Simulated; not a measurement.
# Calculated records

```cif
data_zral2s3cl2
_symmetry_space_group_name_H-M 'P 1'
_symmetry_Int_Tables_number 1
_cell_length_a 3.4871
_cell_length_b 3.4871
_cell_length_c 30.3424
_cell_angle_alpha 90.000
_cell_angle_beta 90.000
_cell_angle_gamma 120.000
_cell_volume 319.53
loop_
_atom_site_label
_atom_site_type_symbol
_atom_site_fract_x
_atom_site_fract_y
_atom_site_fract_z
_atom_site_occupancy
Cl1 Cl 0.33333 0.66667 0.29661 1
Zr2 Zr 0.00000 0.00000 0.35177 1
Cl3 Cl 0.33333 0.66667 0.40670 1
S4 S 0.00000 0.00000 0.50898 1
Al5 Al 0.33333 0.66667 0.54425 1
S6 S 0.33333 0.66667 0.61569 1
Al7 Al 0.66667 0.33333 0.66572 1
S8 S 0.00000 0.00000 0.70339 1
_calc_subject 'Stack of 2H-ZrCl2 under alpha-Al2S3 ferroelectric layer, unshifted in a perpendicular field'
_calc_method 'plane-wave DFT, PBE-D3(BJ), built-in PAW (and 3 further levels or steps)'
_calc_program 'unnamed code'
_calc_settings_of_one_run 'cutoff 420 eV, 18×18×1 k-mesh, smearing width 0.05 eV, 2 layers, stack of 2H-ZrCl2 under alpha-Al2S3 ferroelectric layer, unshifted, PAW set soft 2'
_calc_cost '10 runs, 8.6 min in all on 4 threads of Arm Neoverse V1, shared host (the runs of this entry)'
_calc_notes 'The program’s warnings: xc potential rough in thin density. Semilocal functionals give gaps that are too small, and excitons are not included. The field series itself is without spin-orbit coupling.'
_calc_gap_without_field '1.15 eV'
_calc_ionisation_energy_upper_face '6.40 eV'
_calc_electron_affinity_upper_face '5.25 eV'
_calc_step_between_the_vacuum_levels '2.31 eV'
_calc_equivalent_conductor_thickness_atoms_held '12.0 Å'
_calc_largest_split_over_2k_that_stays_linear_in_k_at_0p1_v_a '0.0272 eV Å'
```

[Logs are printed without paths, hosts, clocks, repeated set-up lines and the standing remarks that a program may print on its own settings, such as how far it seeks lower states.]

[Hosts, paths, dates, database ids (printed as entryN), source tags and the programs' standing remarks are cut or masked in the printed files.]

[Maps of the electrostatic potential energy from the program leave out the sawtooth potential of an applied field or a dipole correction, so their vacuum need not be flat; planar profiles and work functions include it.]
